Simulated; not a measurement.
Records of electronic-structure calculations.

## A hypothetical structure for Li2As2Ru

Symmetry: P-3m1, No. 164, trigonal system. The conventional cell has a = 3.989 Å, b = 3.989 Å, c = 5.939 Å, α = 90.00°, β = 90.00°, γ = 120.00°. Nearest to Ru lie 6 As at 2.56 Å. Nearest to As lie 4 Li at 2.48 to 2.76 Å and 3 Ru at 2.56 Å. Li has 4 As at 2.48 to 2.76 Å nearest. Farther neighbours are not listed.

```
Ru As Li
1.0
     3.98864    0.00000    0.00000
    -1.99432    3.45426    0.00000
     0.00000    0.00000    5.93875
Ru As Li
1 2 2
Direct
  0.00000 0.00000 0.00000
  0.33333 0.66667 0.18946
  0.66667 0.33333 0.81054
  0.33333 0.66667 0.65457
  0.66667 0.33333 0.34543
```

```yaml
method: DFT, PBE, plane-wave PAW, files of the set soft_1, scalar-relativistic, no spin, cell and ions relaxed at zero pressure; PAW set soft_1 (and 1 further level or step)
program: unnamed code
settings_of_one_run: cutoff 420 eV, 9×9×5 k-mesh, Fermi-Dirac occupations, smearing width 0.05 eV, PAW set soft 1
cost: 2 runs, 19 s in all on 4 threads of Arm Neoverse V2, shared host (the runs of this entry)
notes: Bands cross the Fermi level, so it is a metal or semimetal at this level. The runs have no spin, and magnetism wasn’t tested.
space_group_relaxed: P-3m1
conventional_cell: a = 3.989, b = 3.989, c = 5.939 Å; α = 90.0°, β = 90.0°, γ = 120.0°
volume_per_atom: 16.36 Å³ (guess 12.86)
```

Li2As2Ru relaxes to P-3m1 with a = 3.989, b = 3.989 and c = 5.939 Å. The guessed volume was 21 % too small.

[Logs are printed without paths, hosts, clocks, repeated set-up lines and the standing remarks that a program may print on its own settings, such as how far it seeks lower states.]

[Hosts, paths, dates, database ids (printed as entryN), source tags and the programs' standing remarks are cut or masked in the printed files.]
